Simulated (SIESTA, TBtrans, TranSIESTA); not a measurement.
# 1 layer of Ag in Ta(110), on the host's in-plane sites: electron transport, first of a series

How does the conductance change along a series of junctions, the first being 1 layer of Ag in Ta(110), on the host's in-plane sites? The current runs along the third cell vector; the first and last atoms are layers of the leads.

Main program and level: SIESTA 5.4.2, TranSIESTA 5.4.2 and TBtrans 5.4.2; PBEsol, numerical atomic orbitals (DZP), PseudoDojo norm-conserving files converted to PSML; Green functions with half-infinite leads, in the first sound run; inputs show where later runs differ.

### Step 1. The structure

The cell holds 14 atoms: 13 Ta and 1 Ag. Its edges and angles: a = 3.320 Å, b = 2.875 Å, c = 32.811 Å, α = 90.0°, β = 90.0°, γ = 54.7°. Regions: left electrode layer, 4 atoms (4 Ta); scattering region, 6 atoms (5 Ta and 1 Ag); right electrode layer, 4 atoms (4 Ta). The structure's axis is c.

Structure file:

```xyz
14
Lattice="3.3200 0.0000 0.0000 1.6600 2.3476 0.0000 0.0000 0.0000 32.8113" Properties=species:S:1:pos:R:3 pbc="T T T"
Ta    0.0000    0.0000    1.1738
Ta    1.6600    0.0000    3.5214
Ta    0.0000    0.0000    5.8690
Ta    1.6600    0.0000    8.2166
Ta    0.0000    0.0000   10.5642
Ta    1.6600    0.0000   12.9118
Ag    0.0000    0.0000   15.2319
Ta    1.6600    0.0000   17.5519
Ta    0.0000    0.0000   19.8995
Ta    1.6600    0.0000   22.2471
Ta    0.0000    0.0000   24.5947
Ta    1.6600    0.0000   26.9423
Ta    0.0000    0.0000   29.2899
Ta    1.6600    0.0000   31.6375
```

### Step 2. Bulk run of the lead

The half-infinite leads enter through self-energies, which come from the Hamiltonian of one bulk principal layer. This run also gives the lead's Fermi level, to which the junction is matched.

ELEC.fdf

```
SystemLabel ELEC
NumberOfAtoms 4
NumberOfSpecies 2
%block ChemicalSpeciesLabel
  1 73 Ta
  2 47 Ag
%endblock ChemicalSpeciesLabel
LatticeConstant 1.0 Ang
%block LatticeVectors
  3.320000 0.000000 0.000000
  1.660000 2.347595 0.000000
  0.000000 0.000000 9.390378
%endblock LatticeVectors
AtomicCoordinatesFormat Ang
%block AtomicCoordinatesAndAtomicSpecies
  0.000000 0.000000 1.173797 1
  1.660000 0.000000 3.521392 1
  0.000000 0.000000 5.868986 1
  1.660000 0.000000 8.216581 1
%endblock AtomicCoordinatesAndAtomicSpecies
XC.Functional GGA
XC.Authors PBEsol
PAO.BasisSize DZP
PAO.EnergyShift 0.01 Ry
PAO.SplitNorm 0.15
Mesh.Cutoff 300 Ry
ElectronicTemperature 300 K
Spin non-polarized
MaxSCFIterations 200
SCF.MustConverge true
SCF.DM.Tolerance 0.0001
SCF.H.Tolerance 0.001 eV
SCF.Mixer.Method Pulay
SCF.Mixer.Weight 0.05
SCF.Mixer.History 10
WriteMullikenPop 1
%block kgrid.MonkhorstPack
  8 0 0 0.0
  0 10 0 0.0
  0 0 10 0.0
%endblock kgrid.MonkhorstPack
Diag.ParallelOverK true
TS.HS.Save true
TS.DE.Save true
```

Command:

```sh
OMP_NUM_THREADS=1 mpirun -n 4 siesta ELEC.fdf > s0.lead.out
```

What it wrote:

```text
[set-up: chosen lines alone; mixer, timer, moment and ruler lines and repeats of a warning are left out throughout]
                           *  WELCOME TO SIESTA  *
reinit: Reading from file ELEC.fdf
reinit: System Label: ELEC
Semicore shell(s) with  8 electrons included in the valence for Ta
Semicore shell(s) with  8 electrons included in the valence for Ag
%block PAO.Basis                 # Define Basis set
# WARNING: This information might be incomplete!
Ta                    5                    # Species label, number of l-shells
 n=5   0   1                         # n, l, Nzeta
   2.856
   1.000
 n=6   0   2                         # n, l, Nzeta
   6.735      4.992
   1.000      1.000
 n=5   1   1                         # n, l, Nzeta
   3.407
   1.000
 n=6   1   1                         # n, l, Nzeta
   6.735
   1.000
 n=5   2   2                         # n, l, Nzeta
   6.033      4.223
   1.000      1.000
Ag                    5                    # Species label, number of l-shells
 n=4   0   1                         # n, l, Nzeta
   2.481
   1.000
 n=5   0   2                         # n, l, Nzeta
   6.830      5.002
   1.000      1.000
 n=4   1   1                         # n, l, Nzeta
   2.799
   1.000
 n=5   1   1                         # n, l, Nzeta
   6.830
   1.000
 n=4   2   2                         # n, l, Nzeta
   4.369      2.861
   1.000      1.000
%endblock PAO.Basis
siesta: System type = bulk
initatomlists: Number of atoms, orbitals, and projectors:      4    76   128
redata: Spin configuration                          = none
redata: Mesh Cutoff                                 =   300.0000 Ry
redata: Max. number of SCF Iter                     =      200
Total number of electrons:    52.000000
siesta: k-grid: Number of k-points = 449
Attempting to read DM from file... Failed...
InitMesh: MESH = 30 x 30 x 100 = 90000
InitMesh: Mesh cutoff (required, used) =   300.000   313.427 Ry
[...]
iscf     Eharris(eV)        E_KS(eV)     FreeEng(eV)     dDmax    Ef(eV) dHmax(eV)
   scf:    1    -7078.158675    -7078.458213    -7078.466892  0.644979 -2.945808  5.321297
   scf:    2    -7079.119504    -7078.791119    -7078.800209  0.019296 -2.997564  4.920173
   scf:    3    -7082.013167    -7080.760424    -7080.773155  0.194558 -3.681394  0.042929
   scf:    4    -7080.761853    -7080.761255    -7080.773905  0.003031 -3.669750  0.044648
   scf:    5    -7080.762440    -7080.761872    -7080.774340  0.007160 -3.676308  0.012051
   scf:    6    -7080.761878    -7080.761875    -7080.774339  0.000136 -3.676435  0.012054
   scf:    7    -7080.761867    -7080.761872    -7080.774349  0.000481 -3.678335  0.004483
mix: Pulay -- inversion failed, > SVD [rank/size] 4 / 6
   scf:    8    -7080.761871    -7080.761871    -7080.774350  0.000021 -3.678425  0.004133
   scf:    9    -7080.761871    -7080.761871    -7080.774350  0.000013 -3.678479  0.003947
   scf:   10    -7080.761871    -7080.761871    -7080.774350  0.000013 -3.678532  0.003762
   scf:   11    -7080.761870    -7080.761871    -7080.774350  0.000013 -3.678584  0.003579
   scf:   12    -7080.761859    -7080.761865    -7080.774351  0.000219 -3.679454  0.000273
   scf:   13    -7080.761864    -7080.761864    -7080.774351  0.000036 -3.679603  0.000008
SCF Convergence by DM+H criterion
max |DM_out - DM_in|         :     0.0000361800
max |H_out - H_in|      (eV) :     0.0000084983
SCF cycle converged after 13 iterations
[...]
siesta: E_KS(eV) =            -7080.7619
[...]
Max    0.000001    constrained
[...]
siesta: Final energy (eV):
siesta:  Band Struct. =   -1577.914488
siesta:       Kinetic =    1858.516558
siesta:       Hartree =     801.439996
siesta:         Edftu =       0.000000
siesta:       Eso     =       0.000000
siesta:    Ext. field =       0.000000
siesta:         Exch. =   -1478.255411
siesta:         Corr. =    -119.000926
siesta:     Bulk bias =       0.000000
siesta:   Exch.-corr. =   -1597.256337
siesta:  Ion-electron =   -3933.682239
siesta:       Ion-ion =   -4209.779842
siesta:       Ekinion =       0.000000
siesta: D3 dispersion =       0.000000
siesta:         Total =   -7080.761864
siesta:         Fermi =      -3.679603
[...]
WARNING: BASIS_ENTHALPY and BASIS_HARRIS_ENTHALPY files are deprecated. They will be removed in future releases.
[...]
Mulliken Atomic Populations:
Atom #   charge [q] valence [e]  Species
     1    -0.000000   13.000000  Ta
     2    -0.000000   13.000000  Ta
     3     0.000000   13.000000  Ta
     4     0.000000   13.000000  Ta
--------------------
 Total     0.000000
[...]
Job completed
Job completed
```

It took 20 s on 4 MPI ranks of Arm Neoverse V1, shared host; peak memory 0.74 GiB.

Numbers from this step:

```yaml
free_energy: -7080.7744 eV
fermi_energy: -3.680 eV
orbitals: 76
largest_coupling_past_the_next_principal_layer: 0 eV
```

SIESTA lists orbital radii in bohr. The longest on the lead's atoms, 6.74 bohr, is 3.56 Å, so two such orbitals overlap up to 7.13 Å; the nearest atoms of layers two apart are 11.85 Å apart. The projectors of the pseudopotentials let the Hamiltonian reach a little farther than the overlap.

The open system couples each principal layer to its neighbours alone. The stored Hamiltonian has no element past the next layer.

### Step 3. The junction at zero bias, 14 atoms, case layers 1

This step: PBEsol, numerical atomic orbitals (DZP), PseudoDojo norm-conserving files converted to PSML; open system by non-equilibrium Green functions (TranSIESTA 5.4.2).

Now the junction itself. A periodic cycle gives a start, then the density is found from Green functions with open boundaries, summed on a complex contour that starts below the deepest valence shell.

DEV.fdf

```
SystemLabel DEV
NumberOfAtoms 14
NumberOfSpecies 2
%block ChemicalSpeciesLabel
  1 73 Ta
  2 47 Ag
%endblock ChemicalSpeciesLabel
LatticeConstant 1.0 Ang
%block LatticeVectors
  3.320000 0.000000 0.000000
  1.660000 2.347595 0.000000
  0.000000 0.000000 32.811301
%endblock LatticeVectors
AtomicCoordinatesFormat Ang
%block AtomicCoordinatesAndAtomicSpecies
  0.000000 0.000000 1.173797 1
  1.660000 0.000000 3.521392 1
  0.000000 0.000000 5.868986 1
  1.660000 0.000000 8.216581 1
  0.000000 0.000000 10.564175 1
  1.660000 0.000000 12.911770 1
  0.000000 0.000000 15.231853 2
  1.660000 0.000000 17.551937 1
  0.000000 0.000000 19.899532 1
  1.660000 0.000000 22.247126 1
  0.000000 0.000000 24.594721 1
  1.660000 0.000000 26.942315 1
  0.000000 0.000000 29.289910 1
  1.660000 0.000000 31.637504 1
%endblock AtomicCoordinatesAndAtomicSpecies
XC.Functional GGA
XC.Authors PBEsol
PAO.BasisSize DZP
PAO.EnergyShift 0.01 Ry
PAO.SplitNorm 0.15
Mesh.Cutoff 300 Ry
ElectronicTemperature 300 K
Spin non-polarized
MaxSCFIterations 200
SCF.MustConverge true
SCF.DM.Tolerance 0.002
SCF.H.Tolerance 0.03 eV
TS.SCF.DM.Tolerance 0.0001
TS.SCF.H.Tolerance 2.205e-04 Ry
SCF.Mixer.Method Pulay
SCF.Mixer.Weight 0.05
SCF.Mixer.History 10
WriteMullikenPop 1
%block kgrid.MonkhorstPack
  8 0 0 0.0
  0 10 0 0.0
  0 0 2 0.0
%endblock kgrid.MonkhorstPack
%block TS.Elecs
  Left
  Right
%endblock TS.Elecs
%block TS.Elec.Left
  HS ELEC.TSHS
  DM-init bulk
  chemical-potential Left
  semi-inf-direction -A3
  electrode-position 1
  bulk true
  Eta 0.0001 eV
  Out-of-core true
  tbt.Out-of-core false
%endblock TS.Elec.Left
%block TS.Elec.Right
  HS ELEC.TSHS
  DM-init bulk
  chemical-potential Right
  semi-inf-direction +A3
  electrode-position end -1
  bulk true
  Eta 0.0001 eV
  Out-of-core true
  tbt.Out-of-core false
%endblock TS.Elec.Right
%block TS.ChemPots
  Left
  Right
%endblock TS.ChemPots
%block TS.ChemPot.Left
  mu V/2
  contour.eq
    begin
      C-Left
      T-Left
    end
%endblock TS.ChemPot.Left
%block TS.Contour.C-Left
  part circle
  from -110.0 eV + V/2 to -10 kT + V/2
  points 40
  method g-legendre
%endblock TS.Contour.C-Left
%block TS.Contour.T-Left
  part tail
  from prev to inf
  points 10
  method g-fermi
%endblock TS.Contour.T-Left
%block TS.ChemPot.Right
  mu -V/2
  contour.eq
    begin
      C-Right
      T-Right
    end
%endblock TS.ChemPot.Right
%block TS.Contour.C-Right
  part circle
  from -110.0 eV - V/2 to -10 kT - V/2
  points 40
  method g-legendre
%endblock TS.Contour.C-Right
%block TS.Contour.T-Right
  part tail
  from prev to inf
  points 10
  method g-fermi
%endblock TS.Contour.T-Right
TS.Elecs.Neglect.Principal true
TS.Contours.Eq.Pole 2.5 eV
%block TS.Contours.nEq
  neq
%endblock TS.Contours.nEq
%block TS.Contour.nEq.neq
  part line
  from -|V|/2 - 5 kT to |V|/2 + 5 kT
  delta 0.02 eV
  method mid-rule
%endblock TS.Contour.nEq.neq
Diag.ParallelOverK true
SaveElectrostaticPotential true
DM.UseSaveDM true
SolutionMethod transiesta
TS.Voltage 0 eV
TS.SCF.dQ.Converge false
TS.Contours.nEq.Eta 0.005 eV
```

Command:

```sh
OMP_NUM_THREADS=1 mpirun -n 4 siesta DEV.fdf > s0.scf0.out
```

What it wrote:

```text
[set-up: chosen lines alone; mixer, timer, moment and ruler lines and repeats of a warning are left out throughout]
                           *  WELCOME TO SIESTA  *
reinit: Reading from file DEV.fdf
reinit: System Label: DEV
Semicore shell(s) with  8 electrons included in the valence for Ta
Semicore shell(s) with  8 electrons included in the valence for Ag
# WARNING: This information might be incomplete!
siesta: System type = bulk
initatomlists: Number of atoms, orbitals, and projectors:     14   266   434
redata: Spin configuration                          = none
redata: Mesh Cutoff                                 =   300.0000 Ry
redata: Max. number of SCF Iter                     =      200
Total number of electrons:   188.000000
siesta: k-grid: Number of k-points = 93
Electrode: Left has very few k-points in the semi-infinite direction, at least 20 is recommended.
ts: Voltage                                         =    0.0000 Volts
ts: Electronic temperature                          =  300.000000 K
ts: Solution method                                 =    BTD
ts:           >> Electrodes <<
ts: >> Left
ts:   Semi-infinite direction for electrode         = negative wrt. E3
ts:   Chemical shift                                =    0.000000 eV
ts:   Electronic temperature                        =  300.000000 K
ts:   Bulk H, S in electrode region                 =    T
ts: >> Right
ts:   Semi-infinite direction for electrode         = positive wrt. E3
ts:   Chemical shift                                =    0.000000 eV
ts:   Electronic temperature                        =  300.000000 K
ts:   Bulk H, S in electrode region                 =    T
ts:            >> Residual contour <<
ts:    Number of poles                              =   16
ts:          >> Equilibrium contour <<
 Left principal cell is perfect!
 Right principal cell is perfect!
Attempting to read DM, EDM from TSDE file... Failed...
Attempting to read DM from file... Failed...
transiesta: Initialization run using siesta
InitMesh: MESH = 30 x 30 x 360 = 324000
InitMesh: Mesh cutoff (required, used) =   300.000   332.706 Ry
[...]
iscf     Eharris(eV)        E_KS(eV)     FreeEng(eV)     dDmax    Ef(eV) dHmax(eV)
   scf:    1   -25598.643650   -26680.311491   -26680.346641  0.865378 -2.667412410.105341
   scf:    2    73916.768844     4300.588739     4300.569214  7.437964 -8.496819**********
   scf:    3   -30672.226809   -26748.676458   -26748.719115  6.983647 -2.665847225.768943
   scf:    4   -27246.604431   -27203.429303   -27203.463094  0.601164 -3.163518 26.289809
   scf:    5   -27190.478248   -27207.701859   -27207.732626  0.120987 -3.204467 53.457891
   scf:    6   -27196.615643   -27214.933281   -27214.964620  0.116477 -3.175566 41.651820
   scf:    7   -27216.647227   -27216.276091   -27216.307677  0.012080 -3.226194 35.298965
   scf:    8   -27185.610945   -27212.972469   -27213.008991  0.120046 -3.729587 51.945441
   scf:    9   -26619.305622   -27049.592195   -27049.623379  0.252348 -3.591611228.179715
   scf:   10   -27106.403116   -27214.194378   -27214.231074  0.197125 -4.331746 58.453637
   scf:   11   -27024.493428   -27138.014090   -27138.052629  0.069511 -4.550280162.259985
   scf:   12   -27254.860771   -27214.592547   -27214.630678  0.073279 -4.516873 58.455886
[... 39 further cycles ...]
ts-scf:   25   -31913.965287   -31913.482724   -31913.482724  0.007838 -4.574610  1.003806
ts-q:         D        E1        C1        E2        C2         dQ
ts-q:    82.866    50.871     1.127    50.871     1.122 -0.132E-01
ts-scf:   26   -31912.360887   -31912.955744   -31912.955744  0.007825 -4.574610  0.470939
ts-q:    82.868    50.871     1.129    50.871     1.126 -0.632E-02
ts-scf:   27   -31913.090554   -31913.019493   -31913.019493  0.001597 -4.574610  0.190830
ts-q:    82.871    50.871     1.131    50.871     1.128  0.145E-02
ts-scf:   28   -31913.254469   -31913.133052   -31913.133052  0.001138 -4.574610  0.032054
ts-q:    82.868    50.871     1.129    50.871     1.126 -0.442E-02
ts-scf:   29   -31912.940894   -31913.040424   -31913.040424  0.001259 -4.574610  0.128677
ts-q:    82.871    50.871     1.131    50.871     1.128  0.165E-02
ts-scf:   30   -31913.217774   -31913.126000   -31913.126000  0.000886 -4.574610  0.030716
ts-q:    82.871    50.871     1.131    50.871     1.128  0.716E-03
ts-scf:   31   -31913.090227   -31913.108619   -31913.108619  0.000201 -4.574610  0.011778
ts-q:    82.871    50.871     1.131    50.871     1.128  0.117E-02
ts-scf:   32   -31913.121134   -31913.114634   -31913.114634  0.000080 -4.574610  0.023533
ts-q:    82.870    50.871     1.131    50.871     1.128  0.387E-03
ts-scf:   33   -31913.090170   -31913.102826   -31913.102826  0.000156 -4.574610  0.002377
ts-q:    82.870    50.871     1.131    50.871     1.128  0.394E-03
ts-scf:   34   -31913.104091   -31913.103454   -31913.103454  0.000045 -4.574610  0.003532
ts-q:    82.871    50.871     1.131    50.871     1.128  0.492E-03
ts-scf:   35   -31913.113624   -31913.108487   -31913.108487  0.000107 -4.574610  0.001161
ts-q:    82.871    50.871     1.131    50.871     1.128  0.522E-03
ts-scf:   36   -31913.110639   -31913.109547   -31913.109547  0.000018 -4.574610  0.002550
SCF Convergence by DM+H criterion
max |DM_out - DM_in|         :     0.0000183182
max |H_out - H_in|      (eV) :     0.0025495557
     Q(TS) - Q(dev)          :     0.0005220312
SCF cycle converged after 36 iterations
[...]
siesta: E_KS(eV) =           -27225.7530
[...]
Max    0.769453    constrained
[...]
Max    0.769453    constrained
[...]
transiesta: Charge distribution, target =    188.00000
Total charge                  [Q]  :    188.00052
Device                        [D]  :     82.87052
Left                          [E1] :    50.87132
Left                 / device [C1] :     1.13098
Right                         [E2] :    50.87132
Right                / device [C2] :     1.12771
Other                         [O]  :      1.12868
Excess charge                [dQ]  :  5.22031E-04
[...]
siesta: Final energy (eV):
siesta:  Band Struct. =   -5950.070453
siesta:       Kinetic =    7470.190713
siesta:       Hartree =    4563.947702
siesta:         Edftu =       0.000000
siesta:       Eso     =       0.000000
siesta:    Ext. field =       0.000000
siesta:         Exch. =   -5390.748116
siesta:         Corr. =    -424.369424
siesta:     Bulk bias =       0.000000
siesta:   Exch.-corr. =   -5815.117541
siesta:  Ion-electron =  -18430.983217
siesta:       Ion-ion =  -15013.790640
siesta:       Ekinion =       0.000000
siesta: D3 dispersion =       0.000000
siesta:         Total =  -27225.752982
ts:         E-dN  =       0.000000
ts:     Band Stru =   -2715.603185
ts:       Kinetic =    3765.512053
ts:      Ion-elec =  -19413.661121
ts:         Total =  -31913.109547
siesta:         Fermi =      -4.574610
siesta: Atomic forces (eV/Ang):
siesta:      1   -0.000000   -0.000000    0.000984
siesta:      2    0.000000   -0.000000   -0.002852
siesta:      3   -0.000000   -0.000000    0.041806
siesta:      4    0.000001    0.000000   -0.176973
siesta:      5   -0.000000   -0.000000    0.167845
siesta:      6    0.000000   -0.000001   -0.769453
siesta:      7   -0.000000    0.000001   -0.005695
siesta:      8    0.000000   -0.000001    0.762533
siesta:      9    0.000000    0.000000   -0.243550
siesta:     10   -0.000000   -0.000000   -0.048734
siesta:     11    0.000001    0.000000    0.280315
siesta:     12   -0.000000   -0.000000   -0.019263
siesta:     13    0.000000    0.000000    0.003084
siesta:     14    0.000000   -0.000000   -0.000775
siesta: ----------------------------------------
siesta:    Tot    0.000000    0.000000   -0.010727
[...]
WARNING: BASIS_ENTHALPY and BASIS_HARRIS_ENTHALPY files are deprecated. They will be removed in future releases.
[...]
Mulliken Atomic Populations:
Atom #   charge [q] valence [e]  Species
     1     0.000000   13.000000  Ta
     2    -0.000000   13.000000  Ta
     3    -0.000044   13.000044  Ta
     4    -0.001104   13.001104  Ta
     5     0.030612   12.969388  Ta
     6     0.031967   12.968033  Ta
     7    -0.123266   19.123266  Ag
     8     0.031925   12.968075  Ta
     9     0.030966   12.969034  Ta
    10    -0.002063   13.002063  Ta
    11     0.000440   12.999560  Ta
    12     0.000046   12.999954  Ta
    13     0.000000   13.000000  Ta
    14    -0.000000   13.000000  Ta
--------------------
 Total    -0.000522
[...]
Job completed
Job completed
```

It took 5.1 min on 4 MPI ranks; peak memory 1.1 GiB.

Numbers from this step:

```yaml
orbitals: 266
excess_charge_of_the_open_region: 5.22e-4 e
```

The open region is not held to a fixed charge; it ends 5.2e-4 electron over neutrality, which is small.

(Continued in part 2 of 4.)

[Logs are printed without paths, hosts, clocks, repeated set-up lines and the standing remarks that a program may print on its own settings, such as how far it seeks lower states.]

[Hosts, paths, dates, database ids (printed as entryN), source tags and the programs' standing remarks are cut or masked in the printed files.]

[The hand estimate by Mott's formula is printed only where it lies within 25 % of the full integral.]
